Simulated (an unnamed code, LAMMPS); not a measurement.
# A ladder of settings on glassy 72SiO2-6Al2O3-22SrO (mol %) (93 atoms), part 2 of 3

One fixed geometry of glassy 72SiO2-6Al2O3-22SrO (mol %) (93 atoms) is solved on a ladder of settings. A setting counts as converged where the r.m.s. difference of forces stays under 1 % of the r.m.s. force.

unnamed code; Kohn-Sham DFT, PBE, PAW (set soft_2), plane waves.

The cell: 23 Si, 4 Al, 7 Sr and 59 O. The quench rate of 10 K/ps far exceeds what a furnace or splat quench reaches. The network of bonds at the start is that of the classical potential that made the cell. Sampling is at Γ alone, for a cell whose shortest periodic width is 11 Å.

So far. Step 4 (Cutoff 200 eV): Forces differ from the reference by 247 meV/Å r.m.s., 28 % of their size, far over a tolerance of 1 %; the energy by +4294 meV/atom, the pressure by +1.9 GPa and the gap by -0.36 eV. The setting is coarser than the default on purpose.

**5. Cutoff 300 eV**

A lower cutoff means fewer plane waves; the question is what that does to the forces. It goes from 420 to 300 eV.

input.yaml

```yaml
crystal:
  lattice:
    - [11.07404, 0.0, 0.0]
    - [0.0, 11.07404, 0.0]
    - [0.0, 0.0, 11.07404]
  atoms:
    [... the 93 atom lines of step 3 ...]
kpoints:
  mp_grid: { grid: [1, 1, 1] }
hamiltonian:
  xc: pbe
scf:
  occupations: { method: fermi_dirac, width: 0.05 }
output:
  forces: true
  stress: true
  populations: true
  dos:
    method: { smearing: { sigma: 0.1 } }
    de: 0.1
    projected: { site_lists: { Al: [Al], O: [O], Si: [Si], Sr: [Sr] } }
  eigenvalues: true
basis:
  ecutwfc: "300 eV"
```

Launch:

```console
dft run input.yaml --threads 4 --pin off --max-ram 8192MiB --backend cpu --events-out ev --progress --plain --runs-dir out
```

Numbers of over 12 decimals in the logs are rounded to 6 here.

What it wrote:

```text
[...]
Crystal: 93 atoms, lattice volume = 1358.058 Å³
Basis set: ecut = 300 eV, 15967 PW (Γ), exchange–correlation on 128×128×128 points (8 copies of the dense FFT grid, shifted against one another)
Bands: 357, of which v1, the nominal top of the filled ones, is band 264 counted from 1 (263 counted from 0)
Symmetry: 1 space group operations
[...]
k-points: 1
[...]
SCF iter   1: F=—  HF=-75143.644266 eV  |F-HF|=—  |Δ(HF+E_count)|=         —  Δρ=1.74e-2  dr2=1.04e0  ethr=1.77e-3  ⟨swp⟩=7.0  Hψ=1804  notcnv=0  defer=74
[...]
SCF iter  10: F=-75143.700616 eV  HF=-75143.700616 eV  |F-HF|=8.03e-9  |Δ(HF+E_count)|=   4.78e-8  Δρ=9.78e-7  dr2=1.45e-8  ethr=1.89e-11  ⟨swp⟩=3.0  Hψ=1142  notcnv=0
SCF 1 converged in 10 iterations: F = -75143.700616 eV  dr2 = 1.45e-8
[...]
SCF converged after 10 iterations
Free energy (F): -75143.700616 eV
[...]
Internal energy: -75143.700616 eV  (E = F + TS)
E sigma→0 (E₀):  -75143.700616 eV
Fermi energy:    5.937943 eV
[...]
--- Forces (eV/Å), atoms counted from 1 ---
  atom   1  Si    -0.22295469    -1.56085665     0.11845952
  atom   2  Si     0.53656878     0.20830979     1.16562992
  atom   3  Si    -1.93967791     0.10499397    -0.57278802
  atom   4  Si    -0.77707867     0.48381668     0.34871644
  atom   5  Si     0.59018259     0.23486257    -0.73069266
  atom   6  Si     0.64835656     1.30015863     0.20738908
  atom   7  Si     0.81728928    -0.92413666     0.82643255
  atom   8  Si     0.51750689    -1.22801803     0.83732023
  atom   9  Si     0.26709698     0.44962608     0.16635027
  atom  10  Si     1.19097461     1.59063940    -1.95982577
  atom  11  Si    -0.42903609     0.31414770     0.00671437
  atom  12  Si     0.31966068    -1.74536570     0.97383210
  atom  13  Si     0.65764278     1.03273433     0.11970781
  atom  14  Si    -0.30891040     0.40814695     0.12867072
[...]
atom  92  O     -0.04865843     1.62944669    -1.69953665
  atom  93  O     -0.30107124     0.05046009     0.58339612
  max |Σ_I F_I| component: 4.65e-4 eV/Å
--- Stress (GPa, compression-positive) ---
        5.650991      -0.185419       0.401686
       -0.185419       3.768135       1.576214
        0.401680       1.576212       2.815017
  P = ⅓ Tr σ = 4.0780 GPa (40.780 kbar)
--- Band table (eV) ---
[...]
--- Löwdin populations: 93 sites ---
  site symbol       q [e]
     0     Si      2.2899
     1     Si      2.2484
     2     Si      2.2869
[...]
92      O      6.8825
  spilling = 0.012221 (of n_electrons = 528.000000)
```

Run time: 13 s. Hardware: 4 threads of Arm Neoverse V2, shared host; peak memory 1.1 GiB.

Forces differ from the reference by 23 meV/Å r.m.s., 2.6 % of their size, over a tolerance of 1 %; the energy by +294 meV/atom, the pressure by +0.024 GPa and the gap by -0.027 eV. The setting is coarser than the default on purpose.

**6. Accuracy high**

The program's preset is set to high. The cutoff stays at 420 eV, so this doesn't test the plane-wave basis.

Edit input.yaml of step 5 so:

```diff
@@ -18,3 +18,3 @@
   dos:
-    method: { smearing: { sigma: 0.1 } }
+    method: { smearing: { sigma: 0.15 } }
     de: 0.1
@@ -22,3 +22,2 @@
   eigenvalues: true
-basis:
-  ecutwfc: "300 eV"
+accuracy: high
```

What it wrote:

```text
[...]
Crystal: 93 atoms, lattice volume = 1358.058 Å³
Basis set: ecut = 420 eV, 26745 PW (Γ), exchange–correlation on 180×180×180 points (8 copies of the dense FFT grid, shifted against one another)
Bands: 357, of which v1, the nominal top of the filled ones, is band 264 counted from 1 (263 counted from 0)
Symmetry: 1 space group operations
[...]
k-points: 1
[...]
SCF iter   1: F=—  HF=-75171.037755 eV  |F-HF|=—  |Δ(HF+E_count)|=         —  Δρ=1.87e-3  dr2=4.99e-2  ethr=1.77e-3  ⟨swp⟩=7.0  Hψ=1862  notcnv=0  defer=81
[...]
SCF iter  10: F=—  HF=-75171.049965 eV  |F-HF|=—  |Δ(HF+E_count)|=   1.90e-8  Δρ=9.96e-7  dr2=1.09e-8  ethr=4.71e-12  ⟨swp⟩=2.0  Hψ=525  notcnv=0
SCF iter  11: F=-75171.049965 eV  HF=-75171.049965 eV  |F-HF|=2.76e-10  |Δ(HF+E_count)|=  1.16e-10  Δρ=2.46e-7  dr2=7.57e-10  ethr=1.00e-12  ⟨swp⟩=3.0  Hψ=1280  notcnv=0
SCF 1 converged in 11 iterations: F = -75171.049965 eV  dr2 = 7.57e-10
[...]
SCF converged after 11 iterations
Free energy (F): -75171.049965 eV
[...]
Internal energy: -75171.049965 eV  (E = F + TS)
E sigma→0 (E₀):  -75171.049965 eV
Fermi energy:    5.957282 eV
[...]
Σ components = -75171.049965   (vs F -75171.049965, Δ=0.00e0)
--- Forces (eV/Å), atoms counted from 1 ---
  atom   1  Si    -0.21731166    -1.54279613     0.10337557
  atom   2  Si     0.51778292     0.21644395     1.18666368
  atom   3  Si    -1.94829178     0.10995212    -0.55757781
  atom   4  Si    -0.76517725     0.49114787     0.33559693
[...]
atom  93  O     -0.28158912     0.02961250     0.62066435
  max |Σ_I F_I| component: 1.26e-5 eV/Å
--- Stress (GPa, compression-positive) ---
        5.622614      -0.189223       0.399299
       -0.189223       3.738405       1.560050
        0.399293       1.560049       2.801219
  P = ⅓ Tr σ = 4.0541 GPa (40.541 kbar)
--- Band table (eV) ---
[...]
--- Löwdin populations: 93 sites ---
  site symbol       q [e]
     0     Si      2.3055
     1     Si      2.2639
     2     Si      2.3023
[...]
92      O      6.8678
  spilling = 0.013001 (of n_electrons = 528.000000)
```

Elapsed: 22 s, on 4 threads; peak memory 1.8 GiB.

Forces differ from the reference by 0.009 meV/Å r.m.s., 0.001 % of their size, well within a tolerance of 1 %.

**7. Functional r2SCAN (500 eV)**

The meta-GGA r2SCAN uses the kinetic energy density as well as the density and its gradient. Besides, the cutoff goes from 420 to 500 eV.

This step: Kohn-Sham DFT, r2SCAN, PAW (set soft_2), plane waves (unnamed code).

Edit input.yaml of step 6 so:

```diff
@@ -10,3 +10,3 @@
 hamiltonian:
-  xc: pbe
+  xc: r2scan
 scf:
@@ -18,3 +18,3 @@
   dos:
-    method: { smearing: { sigma: 0.15 } }
+    method: { smearing: { sigma: 0.1 } }
     de: 0.1
@@ -22,2 +22 @@
   eigenvalues: true
-accuracy: high
```

What it wrote:

```text
[...]
Crystal: 93 atoms, lattice volume = 1358.058 Å³
Basis set: ecut = 500 eV, 34457 PW (Γ), exchange–correlation on 324×324×324 points (64 copies of the dense FFT grid, shifted against one another)
Bands: 357, of which v1, the nominal top of the filled ones, is band 264 counted from 1 (263 counted from 0)
Symmetry: 1 space group operations
[...]
k-points: 1
[...]
SCF iter   1: F=—  HF=-75414.434383 eV  |F-HF|=—  |Δ(HF+E_count)|=         —  Δρ=7.11e-3  dr2=7.36e-1  dr2_τ=7.30e0  ethr=1.77e-3  ⟨swp⟩=8.0  Hψ=1996  notcnv=0  defer=54
[...]
SCF iter   8: F=—  HF=-75417.084129 eV  |F-HF|=—  |Δ(HF+E_count)|=   3.07e-6  Δρ=9.14e-6  dr2=1.20e-6  dr2_τ=8.17e-8  ethr=7.98e-10  ⟨swp⟩=3.0  Hψ=528  notcnv=0  defer=87
SCF iter   9: F=-75417.084129 eV  HF=-75417.084129 eV  |F-HF|=6.06e-8  |Δ(HF+E_count)|=   1.76e-7  Δρ=2.43e-6  dr2=9.62e-8  dr2_τ=7.37e-9  ethr=1.89e-11  ⟨swp⟩=16.0  Hψ=2389  notcnv=0
SCF 1 converged in 9 iterations: F = -75417.084129 eV  dr2 = 9.62e-8
[...]
SCF converged after 9 iterations
Free energy (F): -75417.084129 eV
[...]
Internal energy: -75417.084129 eV  (E = F + TS)
E sigma→0 (E₀):  -75417.084129 eV
Fermi energy:    5.849564 eV
[...]
Σ components = -75417.084129   (vs F -75417.084129, Δ=0.00e0)
--- Forces (eV/Å), atoms counted from 1 ---
  atom   1  Si    -0.21540857    -1.49347646     0.03992798
  atom   2  Si     0.49943806     0.26595129     1.33278760
  atom   3  Si    -1.92147128     0.16466678    -0.51952505
  atom   4  Si    -0.77868644     0.58589519     0.32988188
[...]
atom  93  O     -0.25084445     0.11143850     0.44405744
  max |Σ_I F_I| component: 1.49e-4 eV/Å
--- Stress (GPa, compression-positive) ---
        1.504813      -0.204576       0.416186
       -0.204575      -0.403304       1.555846
        0.416182       1.555833      -1.529975
  P = ⅓ Tr σ = -0.1428 GPa (-1.428 kbar)
--- Band table (eV) ---
[...]
--- Löwdin populations: 93 sites ---
  site symbol       q [e]
     0     Si      2.2385
     1     Si      2.1975
     2     Si      2.2360
[...]
92      O      6.9002
  spilling = 0.012833 (of n_electrons = 528.000000)
```

It took 46 s on 4 threads; peak memory 3.4 GiB.

Forces differ from the reference by 142 meV/Å r.m.s., 16 % of their size; the pressure by -4.2 GPa and the gap by +0.52 eV. It took 46 s and 9 cycles; the reference's time can't be set against it, since the two runs asked for unlike analyses.

**8. A repeat**

The input is that of the reference in all keys that bear on the result, so the run is a repeat.

This step: Kohn-Sham DFT, PBE, PAW (set soft_2), plane waves (unnamed code).

Edit input.yaml of step 7 so:

```diff
@@ -10,3 +10,3 @@
 hamiltonian:
-  xc: r2scan
+  xc: pbe
 scf:
```

What it wrote:

```text
[...]
Crystal: 93 atoms, lattice volume = 1358.058 Å³
Basis set: ecut = 420 eV, 26745 PW (Γ), exchange–correlation on 150×150×150 points (8 copies of the dense FFT grid, shifted against one another)
Bands: 357, of which v1, the nominal top of the filled ones, is band 264 counted from 1 (263 counted from 0)
Symmetry: 1 space group operations
[...]
k-points: 1
[...]
SCF iter   1: F=—  HF=-75171.037251 eV  |F-HF|=—  |Δ(HF+E_count)|=         —  Δρ=1.87e-3  dr2=4.99e-2  ethr=1.77e-3  ⟨swp⟩=7.0  Hψ=1862  notcnv=0  defer=81
[...]
SCF iter   8: F=—  HF=-75171.049965 eV  |F-HF|=—  |Δ(HF+E_count)|=   8.65e-7  Δρ=6.32e-6  dr2=4.57e-7  ethr=2.01e-10  ⟨swp⟩=2.0  Hψ=483  notcnv=0  defer=89
SCF iter   9: F=-75171.049965 eV  HF=-75171.049965 eV  |F-HF|=1.21e-8  |Δ(HF+E_count)|=   2.12e-8  Δρ=1.37e-6  dr2=2.49e-8  ethr=1.89e-11  ⟨swp⟩=15.0  Hψ=2239  notcnv=0
SCF 1 converged in 9 iterations: F = -75171.049965 eV  dr2 = 2.49e-8
[...]
SCF converged after 9 iterations
Free energy (F): -75171.049965 eV
[...]
Internal energy: -75171.049965 eV  (E = F + TS)
E sigma→0 (E₀):  -75171.049965 eV
Fermi energy:    5.957268 eV
[...]
Σ components = -75171.049965   (vs F -75171.049965, Δ=0.00e0)
--- Forces (eV/Å), atoms counted from 1 ---
  atom   1  Si    -0.21731762    -1.54279147     0.10337111
  atom   2  Si     0.51778547     0.21644536     1.18666151
  atom   3  Si    -1.94831883     0.10994280    -0.55757200
  atom   4  Si    -0.76518000     0.49118294     0.33560030
[...]
atom  93  O     -0.28158558     0.02961900     0.62066222
  max |Σ_I F_I| component: 5.66e-5 eV/Å
--- Stress (GPa, compression-positive) ---
        5.622603      -0.189216       0.399292
       -0.189215       3.738392       1.560055
        0.399287       1.560053       2.801208
  P = ⅓ Tr σ = 4.0541 GPa (40.541 kbar)
--- Band table (eV) ---
[...]
--- Löwdin populations: 93 sites ---
  site symbol       q [e]
     0     Si      2.3055
     1     Si      2.2639
     2     Si      2.3023
[...]
92      O      6.8678
  spilling = 0.013001 (of n_electrons = 528.000000)
```

The job ended after 18 s (4 threads; peak memory 1.7 GiB).

Forces differ from the reference by 0.001 meV/Å r.m.s., 1.0e-4 % of their size.

**9. Cost against change**

Each row is set against the plane-wave reference (Kohn-Sham DFT, PBE, PAW (set soft_2), plane waves; r.m.s. force component 0.870 eV/Å). Energies are set beside the reference only for runs with its functional, potentials and electron count. The program adds a Pulay correction for the finite basis to its stress, so pressure follows the cutoff otherwise than in a code without one. Times are for 4 threads of Arm Neoverse V2, shared host. The reference's time includes grids, which some other runs skip.

```tsv
run	Δ force, r.m.s. (meV/Å)	share of r.m.s. force (%)	Δ energy (meV/atom)	Δ pressure (GPa)	Δ gap (eV)	cycles	time	host memory (GiB)
reference	-	-	-	-	-	9	20 s	1.7
cutoff 200 eV	247	28.4	4294	1.90	-0.357	11	9.1 s	0.77
cutoff 300 eV	22.6	2.60	294	0.024	-0.0272	10	13 s	1.1
accuracy high	0.009	0.001	0	0	-1.0e-4	11	22 s	1.8
functional r2SCAN (500 eV)	142	16.3	-	-4.20	0.520	9	46 s	3.4
repeat of the reference	0.001	1.0e-4	0	0	0	9	18 s	1.7
```

**10. The reference in detail**

The comparisons rest on this run, so its electronic structure is set out here.

Length of the force by element:

```tsv
element	coordination	atoms	mean length of the force (eV/Å)	spread	least	most
Al	all	4	0.789	0.254	0.386	1.09
O	all	59	1.46	0.708	0.337	3.15
Si	all	23	1.37	0.523	0.525	2.79
Sr	all	7	0.705	0.300	0.166	1.11
```

Löwdin charges by element (they lack the spilled electrons, 0.074 e an atom on average):

```tsv
element	coordination	atoms	mean charge (e)	spread	least	most
Al	all	4	1.35	0.0229	1.34	1.39
O	all	59	-0.864	0.0774	-1.04	-0.766
Si	all	23	1.73	0.0459	1.64	1.79
Sr	all	7	1.80	0.0163	1.77	1.82
```

Density of states as counts of states in windows of 1 eV (from the Fermi level), total and the larger projections:

```tsv
from (eV)	to (eV)	total	O p	Si p	Sr p
-18	-17	28.8	0.5	0.6	23.3
-17	-16	0.1	0.0	0.0	0.1
-16	-13	0.0	0.0	0.0	0.0
-13	-12	3.5	2.3	0.2	0.0
-12	-11	9.4	6.3	0.5	0.0
-11	-10	13.8	9.6	1.2	0.0
-10	-9	17.8	13.1	2.4	0.0
-9	-8	30.0	23.1	4.9	0.0
-8	-7	20.1	15.8	2.2	0.0
-7	-6	45.3	38.0	3.5	0.1
-6	-5	58.4	51.8	2.7	0.1
-5	-4	66.4	61.6	1.8	0.1
-4	-3	58.5	55.4	1.2	0.1
-3	-2	26.3	25.1	0.4	0.0
-2	-1	4.6	4.4	0.1	0.0
-1	1	0.0	0.0	0.0	0.0
1	2	2.0	0.0	0.0	0.0
2	3	9.5	0.5	0.6	0.0
3	4	27.9	1.4	3.2	0.0
4	5	36.7	1.9	5.2	0.0
```

Between -26 and -18 eV lie 131 more states.

The levels nearest the highest filled one (over half full), pooled over k-points and spins:

```tsv
level less the highest filled one (eV)	occupation
-0.941	2
-0.905	2
-0.692	2
-0.514	2
-0.448	2
0	2
2.96	0
3.97	0
4.07	0
4.21	0
4.36	0
4.44	0
```

Electrostatic potential energy in the bc plane at fractional x = 0.728, with atoms of Si and Sr and O within 0.2 Å of it. With pseudopotentials it is smooth inside the atoms' cores, unlike the true potential.

Ten even steps from '_' (-46 eV) to '@' (11 eV), each cell a mean:
```
--##########::..::**++....==%%@@@@@@@@@@@@@@@@@@@@@@@@@@@@**--
##%%%%@@@@@@%%**##%%##++++****%%@@@@@@@@@@@@@@@@@@@@@@@@%%%%##
**##%%@@@@@@@@@@@@@@@@%%##--..--%%@@@@@@@@@@@@@@@@@@@@@@%%****
****##@@@@@@@@@@@@@@@@@@%%==..--%%@@@@@@@@@@@@@@@@@@@@%%##++**
******##@@@@@@@@@@@@@@@@@@%%##%%@@@@@@@@@@@@@@@@@@**--==******
####==--**@@@@@@@@@@@@@@@@@@@@@@@@@@@@@@@@@@@@@@%%::__..**####
@@%%**++%%@@@@@@@@@@@@@@@@@@@@@@@@@@@@@@@@@@@@%%##==::==%%@@@@
@@@@@@@@@@@@@@@@@@@@@@@@@@@@@@@@@@@@@@@@@@@@%%##++==++##%%@@@@
@@@@@@@@@@@@@@@@@@@@@@@@@@@@@@@@@@@@@@@@####%%**--::==##%%@@@@
@@@@@@@@@@@@@@##**##%%%%%%@@@@@@@@@@@@@@##**%%%%**++++**%%@@@@
@@@@@@@@@@@@@@##****++++**%%@@@@@@@@@@@@@@@@@@@@%%##::..--%%@@
@@@@@@@@@@@@@@@@##==____..**%%@@@@@@@@@@@@@@@@@@@@##..__::##@@
%%%%%%@@@@@@@@@@##--______++%%@@@@@@@@@@@@@@@@@@@@@@##++**##%%
**--::++@@@@@@@@##++::::==##%%@@@@@@@@@@@@@@@@@@@@@@@@%%######
++..__--%%%%%%**--::++##%%%%@@@@@@@@@@@@@@@@@@@@@@@@@@%%%%##%%
%%++==**######==____==%%@@@@@@@@@@@@@@@@@@@@@@@@@@@@@@@@@@@@@@
@@@@@@%%####%%##++++##@@@@@@@@@@@@@@%%%%%%%%%%@@@@@@@@@@@@@@@@
@@@@@@@@%%%%%%@@@@@@@@@@@@@@@@@@@@%%##++--==##%%@@@@@@@@@@@@@@
@@@@@@@@@@@@@@@@@@@@@@@@@@@@@@@@@@##==______::##%%@@@@@@@@@@@@
@@@@@@%%%%@@@@@@@@@@@@@@@@@@%%@@@@##--______..**%%@@@@@@@@@@@@
@@%%##++**##%%@@@@@@@@@@**----**@@%%**::__..++##%%@@@@@@@@@@@@
%%**::____--##@@@@@@@@@@==__..++@@@@%%######%%%%@@@@@@@@@@@@@@
##++______::**##%%%%%%##**==++%%@@@@@@@@%%@@@@@@@@@@@@@@@@@@%%
--++==..::==::..--****----++%%@@@@@@@@@@@@@@@@@@@@@@@@@@@@##--
```
Columns run along b (11.1 Å; values clipped at the 3rd and 97th percentile), rows up along c (11.1 Å). Atoms in or near the plane, at fractional coordinates: Si at (0.11, 0.06), Si at (0.36, 0.48), Sr at (0.66, 0.19), O at (0.44, 0.10), O at (0.28, 0.35), O at (0.85, 0.76), O at (0.88, 0.53), O at (0.06, 0.39), O at (0.23, 0.99), O at (0.46, 0.87).

[end of part 2 of 3]

[Logs are printed without paths, hosts, clocks, repeated set-up lines and the standing remarks that a program may print on its own settings, such as how far it seeks lower states.]

[Hosts, paths, dates, database ids (printed as entryN), source tags and the programs' standing remarks are cut or masked in the printed files.]
